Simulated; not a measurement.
# What ScIr3C (Pm-3m) distorts into, part 2 of 3

Wanted: the energy along a soft mode of ScIr3C (Pm-3m) and the structure at the end.

DFT PBEsol, scalar-relativistic, plane waves, PAW; PAW set soft_1.

So far, highest frequency on the path or at a solved wavevector (cm⁻¹): step 2 (the dispersion) 402. Also lowest frequency on the path (cm⁻¹): step 2 -340.

## (4) The mode frozen in, largest atomic shift 0.6 Å

The atoms are moved along the unstable eigenvector, the largest shift by 0.6 Å, with the cell fixed.

The input, input.yaml:

```yaml
crystal:
  lattice:
    - [4.5845517381, 0.0, 0.0]
    - [0.0, 4.5845517381, 0.0]
    - [0.0, 0.0, 4.5845517381]
  atoms:
    - { symbol: Sc, position: [0.0, -0.0008905721, 0.0] }
    - { symbol: Ir, position: [0.5, 0.0040062351, 0.0] }
    - { symbol: Ir, position: [0.0, 0.5003737168, 0.0] }
    - { symbol: Ir, position: [0.0, 0.0040062351, 0.5] }
    - { symbol: C, position: [0.5, 0.3691256999, 0.5] }
kpoints:
  mp_grid: { grid: [8, 8, 8] }
hamiltonian:
  xc: pbesol
  pseudopotentials: { kind: paw, paw: { folder: soft_1 }, xc_functional: pbe }
scf:
  occupations: { method: methfessel_paxton, width: 0.2 }
output:
  forces: true
  stress: true
  eigenvalues: true
```

The run is started by

```bash
> dft run input.yaml --threads 4 --pin off --max-ram 10240MiB --backend cpu --events-out ev --progress --plain --runs-dir out
```

Numbers of over 12 decimals in the logs are rounded to 6 here.

Output:

```text
[...]
Crystal: 5 atoms, lattice volume = 96.359 Å³
Basis set: ecut = 420 eV, 1863 PW (Γ), exchange–correlation on 64×64×64 points (8 copies of the dense FFT grid, shifted against one another)
Bands: 40, of which v1, the nominal top of the filled ones, is band 33 counted from 1 (32 counted from 0)
Symmetry: 8 space group operations
[...]
k-points: 75 of 512 (time reversal used)
[...]
k-point 0: bands = [... 29 lower, 12.0353, 12.0353, 12.1376, 12.2234, 12.2341, 12.2341, 12.4212, 14.7081, ... 3 higher]
  k-point 1: bands = [... 29 lower, 11.6094, 11.7534, 12.0340, 12.2295, 12.3369, 12.4449, 12.5185, 14.6678, ... 3 higher]
  k-point 2: bands = [... 29 lower, 11.1224, 11.4196, 11.6610, 12.0887, 12.2312, 12.7126, 12.8320, 14.4980, ... 3 higher]
  k-point 74: bands = [... 29 lower, 11.2055, 11.5363, 11.7998, 12.1358, 12.1358, 12.2337, 13.5792, 13.8449, ... 3 higher]
[key lines of the parts left out:]
SCF converged after 11 iterations
Free energy (F): -37744.587372 eV
Fermi energy:    11.976254 eV
P = ⅓ Tr σ = 0.0053 GPa (0.053 kbar)
```

Wall time 5.6 s (4 threads of Intel Xeon Platinum 8488C (Sapphire Rapids), shared host); peak memory 0.54 GiB; 20 s of CPU time.

Numbers from this step:

```
pressure                         : 0.005325 GPa
energy from the undistorted cell : -165.0 meV/atom
```

The energy, extrapolated to zero smearing, is -165.02 meV/atom against the undistorted cell.

The run ends at a pressure of 0.01 GPa, with forces up to 2.4 eV/Å.

## (5) Energy along the mode, all amplitudes (two of the runs are shown above)

An imaginary frequency means negative curvature, so the energy should fall and then rise again as anharmonic terms take over.

Numbers from this step:

| Property | Result |
| --- | --- |
| depth at the lowest point sampled | 165.0 meV/atom |
| largest atomic shift at that point | 0.6 Å |

Table of energy from the parent by largest atomic shift:

```
largest atomic shift (Å)  energy from the parent (meV/atom)
                   0.000                                  0
                   0.040                             -0.839
                   0.080                              -3.35
                   0.140                              -10.2
                   0.220                              -24.8
                   0.320                              -51.3
                   0.450                              -97.6
                   0.600                               -165
```

Displacement at unit largest shift by atom:

```
atom  x (Å)  y (Å)  z (Å)  size
 Sc1   0.00  -0.01   0.00  0.01
 Ir2   0.00   0.03   0.00  0.03
 Ir3   0.00   0.00   0.00  0.00
 Ir4   0.00   0.03   0.00  0.03
  C5   0.00  -1.00   0.00  1.00
```

The lowest of the steps tried is the last one, at 0.6 Å, 165 meV/atom below the parent; the bottom of the well need not coincide with a step.

## (6) Relaxing from the distorted cell

Starting from the lowest point found, all atoms and the cell are let go, so that strain and other modes of the same symmetry can join in.

Edit input.yaml of step 4 so:

```diff
@@ -22 +22,6 @@
   eigenvalues: true
+relax:
+  adjacent_minimum: "off"
+  f_tol: 0.002
+  max_steps: 120
+  cell: { stress_tol: 0.03 }
```

Output:

```text
[...]
Crystal: 5 atoms, lattice volume = 96.359 Å³
Basis set: ecut = 420 eV, 1863 PW (Γ), exchange–correlation on 64×64×64 points (8 copies of the dense FFT grid, shifted against one another)
Bands: 40, of which v1, the nominal top of the filled ones, is band 33 counted from 1 (32 counted from 0)
Symmetry: 8 space group operations
[...]
k-points: 75 of 512 (time reversal used)
[...]
SCF iter   1: F=—  HF=-37752.709968 eV  |F-HF|=—  |Δ(HF+E_count)|=         —  Δρ=1.40e-1  dr2=5.06e1  ethr=3.10e-3  ⟨swp⟩=5.0  Hψ=9970  notcnv=0
[...]
SCF iter  11: F=-37744.587372 eV  HF=-37744.587372 eV  |F-HF|=2.74e-8  |Δ(HF+E_count)|=   7.14e-8  S|Δr|=    0.00e0  Δρ=5.13e-6  dr2=5.61e-8  ethr=1.52e-10  ⟨swp⟩=6.7  Hψ=11491  notcnv=0
SCF 1 converged in 11 iterations: F = -37744.587372 eV  dr2 = 5.61e-8
[...]
relax step   1: F+E_penalty+E_count = -37744.58737204 eV  Δ(F+E_penalty+E_count) = +0.000e0 eV  max|allowed force component| = 2.374e0 eV/Å  Δτ_max = 0.0000 Å  P = +0.005 GPa  Ω = 96.359 Å³  (11 SCF iters, dr2 threshold 1.00e-7 eV, accepted)
Crystal: 5 atoms, lattice volume = 96.571 Å³
[...]
SCF iter   8: F=-37745.325137 eV  HF=-37745.325137 eV  |F-HF|=2.34e-8  |Δ(HF+E_count)|=   6.62e-8  S|Δr|=    0.00e0  Δρ=6.20e-6  dr2=4.23e-8  ethr=7.58e-10  ⟨swp⟩=6.3  Hψ=10646  notcnv=0
SCF 2 converged in 8 iterations: F = -37745.325137 eV  dr2 = 4.23e-8
relax step   2: F+E_penalty+E_count = -37745.32513681 eV  Δ(F+E_penalty+E_count) = -7.378e-1 eV  max|allowed force component| = 2.607e0 eV/Å  Δτ_max = 0.1965 Å  P = -0.158 GPa  Ω = 96.571 Å³  energy of the carried Pulay correction = -6.698e-5 eV  (8 SCF iters, dr2 threshold 5.00e-7 eV, accepted)
Crystal: 5 atoms, lattice volume = 96.720 Å³
[...]
SCF iter   8: F=-37746.198646 eV  HF=-37746.198646 eV  |F-HF|=1.38e-8  |Δ(HF+E_count)|=   2.19e-8  S|Δr|=    0.00e0  Δρ=4.70e-6  dr2=2.33e-8  ethr=7.58e-10  ⟨swp⟩=6.1  Hψ=10395  notcnv=0
SCF 3 converged in 8 iterations: F = -37746.198646 eV  dr2 = 2.33e-8
relax step   3: F+E_penalty+E_count = -37746.19864627 eV  Δ(F+E_penalty+E_count) = -8.735e-1 eV  max|allowed force component| = 2.546e0 eV/Å  Δτ_max = 0.1980 Å  P = -0.506 GPa  Ω = 96.720 Å³  energy of the carried Pulay correction = -1.139e-4 eV  (8 SCF iters, dr2 threshold 5.00e-7 eV, accepted)
[... from here on, the SCF cycles and remarks between the steps are left out ...]
relax step   4: F+E_penalty+E_count = -37747.48288352 eV  Δ(F+E_penalty+E_count) = -1.284e0 eV  max|allowed force component| = 2.935e0 eV/Å  Δτ_max = 0.1950 Å  P = -1.529 GPa  Ω = 96.750 Å³  energy of the carried Pulay correction = -1.236e-4 eV  (8 SCF iters, dr2 threshold 5.00e-7 eV, accepted)
relax step   5: F+E_penalty+E_count = -37749.83267887 eV  Δ(F+E_penalty+E_count) = -2.350e0 eV  max|allowed force component| = 3.410e0 eV/Å  Δτ_max = 0.1972 Å  P = -1.433 GPa  Ω = 95.621 Å³  energy of the carried Pulay correction = +2.339e-4 eV  (8 SCF iters, dr2 threshold 5.00e-7 eV, accepted)
relax step   6: F+E_penalty+E_count = -37752.55402216 eV  Δ(F+E_penalty+E_count) = -2.721e0 eV  max|allowed force component| = 3.718e0 eV/Å  Δτ_max = 0.2000 Å  P = +0.458 GPa  Ω = 95.353 Å³  energy of the carried Pulay correction = +3.194e-4 eV  (8 SCF iters, dr2 threshold 5.00e-7 eV, accepted)
relax step   7: F+E_penalty+E_count = -37753.87808579 eV  Δ(F+E_penalty+E_count) = -1.324e0 eV  max|allowed force component| = 1.268e0 eV/Å  Δτ_max = 0.1970 Å  P = +0.073 GPa  Ω = 95.192 Å³  energy of the carried Pulay correction = +3.710e-4 eV  (7 SCF iters, dr2 threshold 5.00e-7 eV, accepted)
relax step   8: F+E_penalty+E_count = -37754.58496852 eV  Δ(F+E_penalty+E_count) = -7.069e-1 eV  max|allowed force component| = 1.639e0 eV/Å  Δτ_max = 0.1209 Å  P = +6.798 GPa  Ω = 94.127 Å³  energy of the carried Pulay correction = +7.135e-4 eV  (7 SCF iters, dr2 threshold 5.00e-7 eV, accepted)
relax step   9: F+E_penalty+E_count = -37755.06528849 eV  Δ(F+E_penalty+E_count) = -4.803e-1 eV  max|allowed force component| = 6.309e-1 eV/Å  Δτ_max = 0.0736 Å  P = -2.224 GPa  Ω = 97.418 Å³  energy of the carried Pulay correction = -3.331e-4 eV  (7 SCF iters, dr2 threshold 5.00e-7 eV, accepted)
relax step  10: F+E_penalty+E_count = -37755.67018102 eV  Δ(F+E_penalty+E_count) = -6.049e-1 eV  max|allowed force component| = 3.655e-1 eV/Å  Δτ_max = 0.1113 Å  P = -1.425 GPa  Ω = 94.479 Å³  energy of the carried Pulay correction = +5.999e-4 eV  (8 SCF iters, dr2 threshold 5.00e-7 eV, accepted)
relax step  11: F+E_penalty+E_count = -37755.86210629 eV  Δ(F+E_penalty+E_count) = -1.919e-1 eV  max|allowed force component| = 7.252e-1 eV/Å  Δτ_max = 0.0929 Å  P = +2.335 GPa  Ω = 91.314 Å³  energy of the carried Pulay correction = +1.637e-3 eV  (8 SCF iters, dr2 threshold 5.00e-7 eV, accepted)
relax step  12: F+E_penalty+E_count = -37755.85538705 eV  Δ(F+E_penalty+E_count) = +6.719e-3 eV  max|allowed force component| = 4.372e-1 eV/Å  Δτ_max = 0.0480 Å  P = -2.820 GPa  Ω = 94.285 Å³  energy of the carried Pulay correction = +6.626e-4 eV  (8 SCF iters, dr2 threshold 5.00e-7 eV, rejected (line search))
relax step  13: F+E_penalty+E_count = -37755.90251373 eV  Δ(F+E_penalty+E_count) = -4.041e-2 eV  max|allowed force component| = 2.068e-1 eV/Å  Δτ_max = 0.0363 Å  P = +0.038 GPa  Ω = 92.814 Å³  energy of the carried Pulay correction = +1.141e-3 eV  (11 SCF iters, accepted)
relax step  14: F+E_penalty+E_count = -37755.90815781 eV  Δ(F+E_penalty+E_count) = -5.644e-3 eV  max|allowed force component| = 1.444e-1 eV/Å  Δτ_max = 0.0173 Å  P = -0.396 GPa  Ω = 92.894 Å³  energy of the carried Pulay correction = +1.115e-3 eV  (6 SCF iters, dr2 threshold 5.00e-7 eV, accepted)
relax step  15: F+E_penalty+E_count = -37755.91370180 eV  Δ(F+E_penalty+E_count) = -5.544e-3 eV  max|allowed force component| = 4.847e-2 eV/Å  Δτ_max = 0.0367 Å  P = +0.011 GPa  Ω = 92.481 Å³  energy of the carried Pulay correction = +1.251e-3 eV  (7 SCF iters, dr2 threshold 5.00e-7 eV, accepted)
relax step  16: F+E_penalty+E_count = -37755.91373400 eV  Δ(F+E_penalty+E_count) = -3.220e-5 eV  max|allowed force component| = 5.416e-2 eV/Å  Δτ_max = 0.0107 Å  P = -0.115 GPa  Ω = 92.408 Å³  energy of the carried Pulay correction = +1.275e-3 eV  (7 SCF iters, dr2 threshold 1.47e-7 eV, accepted)
relax step  17: F+E_penalty+E_count = -37755.91401179 eV  Δ(F+E_penalty+E_count) = -2.778e-4 eV  max|allowed force component| = 8.047e-4 eV/Å  Δτ_max = 0.0038 Å  P = -0.006 GPa  Ω = 92.407 Å³  energy of the carried Pulay correction = +1.275e-3 eV  (6 SCF iters, dr2 threshold 1.83e-7 eV, accepted)
relax step  18: F+E_penalty+E_count = -37756.12522037 eV  Δ(F+E_penalty+E_count) = -2.112e-1 eV  max|allowed force component| = 7.197e-2 eV/Å  Δτ_max = 0.0000 Å  P = +2.878 GPa  Ω = 92.407 Å³  stress off target by 8.13e0 GPa  SCF on the basis re-selected at this cell (its energy is not comparable with the rows above)  (10 SCF iters)
relax step  19: F+E_penalty+E_count = -37756.20229896 eV  Δ(F+E_penalty+E_count) = -7.708e-2 eV  max|allowed force component| = 1.608e-1 eV/Å  Δτ_max = 0.0186 Å  P = +0.689 GPa  Ω = 93.814 Å³  energy of the carried Pulay correction = -4.988e-4 eV  (7 SCF iters, dr2 threshold 5.00e-7 eV, accepted)
relax step  20: F+E_penalty+E_count = -37756.21059365 eV  Δ(F+E_penalty+E_count) = -8.295e-3 eV  max|allowed force component| = 3.466e-1 eV/Å  Δτ_max = 0.0338 Å  P = -0.534 GPa  Ω = 95.567 Å³  energy of the carried Pulay correction = -1.145e-3 eV  (7 SCF iters, dr2 threshold 5.00e-7 eV, accepted)
relax step  21: F+E_penalty+E_count = -37756.21838237 eV  Δ(F+E_penalty+E_count) = -7.789e-3 eV  max|allowed force component| = 2.288e-2 eV/Å  Δτ_max = 0.0178 Å  P = +0.029 GPa  Ω = 94.773 Å³  energy of the carried Pulay correction = -8.360e-4 eV  (7 SCF iters, dr2 threshold 5.00e-7 eV, accepted)
relax step  22: F+E_penalty+E_count = -37756.21849702 eV  Δ(F+E_penalty+E_count) = -1.146e-4 eV  max|allowed force component| = 1.323e-3 eV/Å  Δτ_max = 0.0055 Å  P = -0.039 GPa  Ω = 94.762 Å³  energy of the carried Pulay correction = -8.311e-4 eV  (6 SCF iters, dr2 threshold 3.27e-8 eV, accepted)
relax step  23: F+E_penalty+E_count = -37756.21851175 eV  Δ(F+E_penalty+E_count) = -1.473e-5 eV  max|allowed force component| = 9.018e-4 eV/Å  Δτ_max = 0.0002 Å  P = +0.010 GPa  Ω = 94.735 Å³  energy of the carried Pulay correction = -8.195e-4 eV  (5 SCF iters, dr2 threshold 6.45e-9 eV, accepted)
relax step  24: F+E_penalty+E_count = -37756.21969666 eV  Δ(F+E_penalty+E_count) = -1.185e-3 eV  max|allowed force component| = 7.539e-4 eV/Å  Δτ_max = 0.0000 Å  P = +0.019 GPa  Ω = 94.735 Å³  stress off target by 3.77e-2 GPa  SCF on the basis re-selected at this cell (its energy is not comparable with the rows above)  (7 SCF iters)
relax step  25: F+E_penalty+E_count = -37756.21969341 eV  Δ(F+E_penalty+E_count) = +3.252e-6 eV  max|allowed force component| = 1.602e-3 eV/Å  Δτ_max = 0.0001 Å  P = +0.000 GPa  Ω = 94.749 Å³  energy of the carried Pulay correction = -5.029e-6 eV  (6 SCF iters, dr2 threshold 3.56e-9 eV, accepted)
[...]
SCF iter   5: F=-37756.219696 eV  HF=-37756.219696 eV  |F-HF|=7.28e-12  |Δ(HF+E_count)|=  1.46e-11  S|Δr|=    0.00e0  Δρ=5.29e-8  dr2=7.80e-12  ethr=1.00e-12  ⟨swp⟩=5.3  Hψ=14416  notcnv=0
SCF 26 converged in 5 iterations: F = -37756.219696 eV  dr2 = 7.80e-12
relax step  26: F+E_penalty+E_count = -37756.21969603 eV  Δ(F+E_penalty+E_count) = -2.621e-6 eV  max|allowed force component| = 1.614e-3 eV/Å  Δτ_max = 0.0000 Å  P = +0.000 GPa  Ω = 94.749 Å³  stress off target by 1.17e-4 GPa  SCF on the basis re-selected at this cell (its energy is not comparable with the rows above)  (5 SCF iters)
[...]
SCF converged after 5 iterations
[...]
Free energy (F): -37756.219696 eV
[...]
Internal energy: -37756.232528 eV  (E = F + TS)
E sigma→0 (E₀):  -37756.222904 eV
Entropy (-TS):   0.012832 eV (2.566 meV/atom)
Fermi energy:    13.188509 eV
[...]
--- Forces (eV/Å), atoms counted from 1 ---
  atom   1  Sc     0.00000000    -0.00161390     0.00000000
  atom   2  Ir    -0.00000000     0.00045246     0.00000000
  atom   3  Ir     0.00000000     0.00055093     0.00000000
  atom   4  Ir     0.00000000     0.00045246    -0.00000000
  atom   5  C     -0.00000000     0.00015959     0.00000000
  max |Σ_I F_I| component: 1.54e-6 eV/Å
--- Stress (GPa, compression-positive) ---
        0.000117       0.000000      -0.000000
        0.000000      -0.000032       0.000000
       -0.000000       0.000000       0.000117
  P = ⅓ Tr σ = 0.0001 GPa (0.001 kbar)
--- Band table (eV; the first three rows and the last of 75) ---
  k-point 0: bands = [... 29 lower, 12.5043, 12.5043, 12.5675, 12.7932, 12.9392, 13.9144, 14.2161, 14.8017, ... 3 higher]
  k-point 1: bands = [... 29 lower, 12.5143, 12.6212, 12.8300, 12.8855, 13.2676, 14.1064, 14.3823, 14.9318, ... 3 higher]
  k-point 2: bands = [... 29 lower, 12.5599, 12.6224, 12.9605, 12.9926, 13.3629, 14.5308, 14.7195, 15.1119, ... 3 higher]
  k-point 74: bands = [... 29 lower, 12.1235, 12.2659, 12.5230, 14.0560, 14.6762, 14.6762, 14.6894, 14.8960, ... 3 higher]
--- Relaxed structure (23 steps of the walk, 22 accepted, 3 SCFs on fresh bases) ---
  F+E_penalty+E_count = -37756.21969603 eV   max|allowed force component| = 1.614e-3 eV/Å   (the final SCF, on the basis selected at the relaxed cell)
  cell:  # Å, volume = 94.7488 Å³
    - [3.931402, 0, 0]
    - [0, 6.130259, 0.0]
    - [0, 0.0, 3.931402]
  atoms:
    - { symbol: Sc, position: [0, -0.143510, 0] }
    - { symbol: Ir, position: [0.5, 0.191924, 0] }
    - { symbol: Ir, position: [0, 0.478216, 0] }
    - { symbol: Ir, position: [0, 0.191924, 0.5] }
    - { symbol: C, position: [0.5, 0.158067, 0.5] }
```

Wall time 2.5 min (4 threads); peak memory 0.6 GiB.

Relaxation path (22 of 26):

```
step  energy less that of the first step (eV)  largest force component (eV/Å)  pressure (GPa)  volume (Å³)
   1                                   0.0000                          2.3744            0.01        96.36
   2                                  -0.7378                          2.6071           -0.16        96.57
   3                                  -1.6113                          2.5465           -0.51        96.72
   5                                  -5.2453                          3.4101           -1.43        95.62
   6                                  -7.9666                          3.7184            0.46        95.35
   7                                  -9.2907                          1.2681            0.07        95.19
   8                                  -9.9976                          1.6388            6.80        94.13
   9                                 -10.4779                          0.6309           -2.22        97.42
  11                                 -11.2747                          0.7252            2.34        91.31
  12                                 -11.2680                          0.4372           -2.82        94.28
  13                                 -11.3151                          0.2068            0.04        92.81
  14                                 -11.3208                          0.1444           -0.40        92.89
  15                                 -11.3263                          0.0485            0.01        92.48
  16                                 -11.3264                          0.0542           -0.11        92.41
 18*                                 -11.5378                          0.0720            2.88        92.41
  19                                 -11.6149                          0.1608            0.69        93.81
  20                                 -11.6232                          0.3466           -0.53        95.57
  21                                 -11.6310                          0.0229            0.03        94.77
  22                                 -11.6311                          0.0013           -0.04        94.76
 24*                                 -11.6323                          0.0008            0.02        94.74
  25                                 -11.6323                          0.0016            0.00        94.75
 26*                                 -11.6323                          0.0016            0.00        94.75
```

Relaxation steps marked * repeat the geometry before them on a plane-wave basis chosen anew for their cell, so energy and pressure can jump there. Other such steps can lie between the rows shown. Relaxation step 12 was tried and not accepted.

Forces are held to the 8 operations that the run works with; a distortion that breaks them can't arise in this run.

```
     cell as run  before  after   change
           a (Å)   4.585  3.931  -14.2 %
           b (Å)   4.585  6.130  +33.7 %
           c (Å)   4.585  3.931  -14.2 %
volume (Å³/atom)   19.27  18.95   -1.7 %
```

The atoms that moved most (Å, as changes of fractional coordinates times the final cell):

```
atom     dx      dy     dz  length
  C5  0.000  -1.294  0.000   1.294
 Ir2  0.000   1.152  0.000   1.152
 Ir4  0.000   1.152  0.000   1.152
 Sc1  0.000  -0.874  0.000   0.874
 Ir3  0.000  -0.136  0.000   0.136
```

Final coordinates:

```cif
data_structure
_symmetry_space_group_name_H-M 'P 1'
_symmetry_Int_Tables_number 1
_cell_length_a 3.9314
_cell_length_b 6.1303
_cell_length_c 3.9314
_cell_angle_alpha 90.000
_cell_angle_beta 90.000
_cell_angle_gamma 90.000
_cell_volume 94.75
loop_
_atom_site_label
_atom_site_type_symbol
_atom_site_fract_x
_atom_site_fract_y
_atom_site_fract_z
_atom_site_occupancy
Sc1 Sc 0.00000 0.85649 0.00000 1
Ir2 Ir 0.50000 0.19192 0.00000 1
Ir3 Ir 0.00000 0.47822 0.00000 1
Ir4 Ir 0.00000 0.19192 0.50000 1
C5 C 0.50000 0.15807 0.50000 1
```

This step gave:

* pressure: 6.74e-5 GPa
* volume per atom: 18.95 Å³

The distorted start has space group P4mm; the relaxation ends in P4mm.

(Part 2 of 3 ends here.)

[Logs are printed without paths, hosts, clocks, repeated set-up lines and the standing remarks that a program may print on its own settings, such as how far it seeks lower states.]

[Hosts, paths, dates, database ids (printed as entryN), source tags and the programs' standing remarks are cut or masked in the printed files.]
